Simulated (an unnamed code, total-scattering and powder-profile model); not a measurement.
**The PDF of CdPb2**

Space group R-3m (no. 166), a = 5.1026 Å, c = 12.8633 Å.

| site | atom | x | y | z |
| --- | --- | --- | --- | --- |
| 6c | Pb | 1/3 | 2/3 | 0.9132 |
| 3a | Cd | 0 | 0 | 0 |

The structure is made up (other elements in a known structure type) and was relaxed with DFT (PBE) in that symmetry; it need not be stable.

Simulated PDF in the usual small-box form: Gaussian pair peaks weighted by bi bj/⟨b⟩² (atomic numbers for X-rays), the baseline −4πρ₀r, resolution damping and a Fourier cut at Qmax. Settings: X-ray weights (bi = Z), Uiso Pb 0.0045, Cd 0.0066 Å², Qmax 22 Å⁻¹, Qdamp 0.045 Å⁻¹, Qbroad 0.017 Å⁻¹, δ₂ 0 Å², r up to 20.0 Å.

Predict G(r) up to 20 Å.

| maximum (Å) | G (Å⁻²) | heaviest pairs near it |
| --- | --- | --- |
| 3.15 | 3.6 | Pb–Cd 3.151 to 3.171 Å, 4 per Pb on average |
| 3.64 | 3.8 | Pb–Pb 3.592 to 3.697 Å, 6 per Pb on average |

Weights bi bj/⟨b⟩² an atom pair: Pb–Pb 1.35, Pb–Cd 0.79, Cd–Cd 0.46.

Maxima of clear prominence from the shortest distance on, r in Å (G in Å⁻²): 3.15 (3.6), 3.64 (3.8), 5.15 (6.5), 6.05 (4.3), 7.28 (0.5), 8.08 (6.9), 8.90 (4.7), 9.46 (1.8), 10.31 (-0.8), 10.84 (6.4), 11.52 (2.3), 12.02 (2.2), 13.02 (3.2), 13.55 (3.3), 13.88 (3.4), 14.95 (2.7), 15.65 (2.4), 16.56 (4.5), 17.37 (-1.5), 18.06 (0.7), 18.69 (3.2), 19.48 (1.8), 19.86 (1.2).

```text
 0.90  -0.39   1.00  -0.39   1.10  -0.39   1.20  -0.51
 1.30  -0.49   1.40  -0.52   1.50  -0.63   1.60  -0.59
 1.70  -0.65   1.80  -0.75   1.90  -0.69   2.00  -0.78
 2.10  -0.86   2.20  -0.79   2.30  -0.92   2.40  -0.96
 2.50  -0.90   2.60  -1.07   2.70  -1.04   2.80  -0.99
 2.90  -0.96   3.00   0.62   3.10   3.12   3.20   3.25
 3.30   0.82   3.40  -0.63   3.50   1.03   3.60   3.51
 3.70   3.18   3.80   0.52   3.90  -1.19   4.00  -1.50
 4.10  -1.59   4.20  -1.59   4.30  -1.65   4.40  -1.72
 4.50  -1.66   4.60  -1.80   4.70  -1.80   4.80  -1.71
 4.90  -1.34   5.00   1.57   5.10   5.75   5.20   5.75
 5.30   1.64   5.40  -1.43   5.50  -2.04   5.60  -2.04
 5.70  -2.13   5.80  -1.27   5.90   1.50   6.00   4.04
 6.10   4.05   6.20   3.12   6.30   2.11   6.40   0.03
 6.50  -1.65   6.60  -1.97   6.70  -2.37   6.80  -2.64
 6.90  -2.43   7.00  -2.62   7.10  -2.11   7.20  -0.30
 7.30   0.45   7.40  -0.90   7.50  -2.46   7.60  -2.75
 7.70  -1.90   7.80  -0.25   7.90   2.53   8.00   5.77
 8.10   6.77   8.20   4.24   8.30   0.48   8.40  -1.81
 8.50  -2.74   8.60  -3.07   8.70  -1.28   8.80   2.70
 8.90   4.73   9.00   2.74   9.10  -0.23   9.20  -1.57
 9.30  -0.81   9.40   1.21   9.50   1.49   9.60  -0.80
 9.70  -2.61   9.80  -3.08   9.90  -3.48  10.00  -3.27
10.10  -2.16  10.20  -1.21  10.30  -0.82  10.40  -1.07
10.50  -1.28  10.60   0.19  10.70   3.38  10.80   6.06
10.90   5.81  11.00   2.65  11.10  -0.74  11.20  -2.38
11.30  -2.05  11.40   0.14  11.50   2.17  11.60   1.25
11.70  -1.13  11.80  -1.36
```
(pairs of r in Å and G in Å⁻²)

Measured cost: 33 s on 4 threads of Arm Neoverse V1, shared host (unnamed code, cell relaxation, PBE, CdPb2, 3 atoms, k-mesh 7×7×7, cutoff 420 eV).

[Logs are printed without paths, hosts, clocks, repeated set-up lines and the standing remarks that a program may print on its own settings, such as how far it seeks lower states.]

[A formula made up here can match a known compound.]
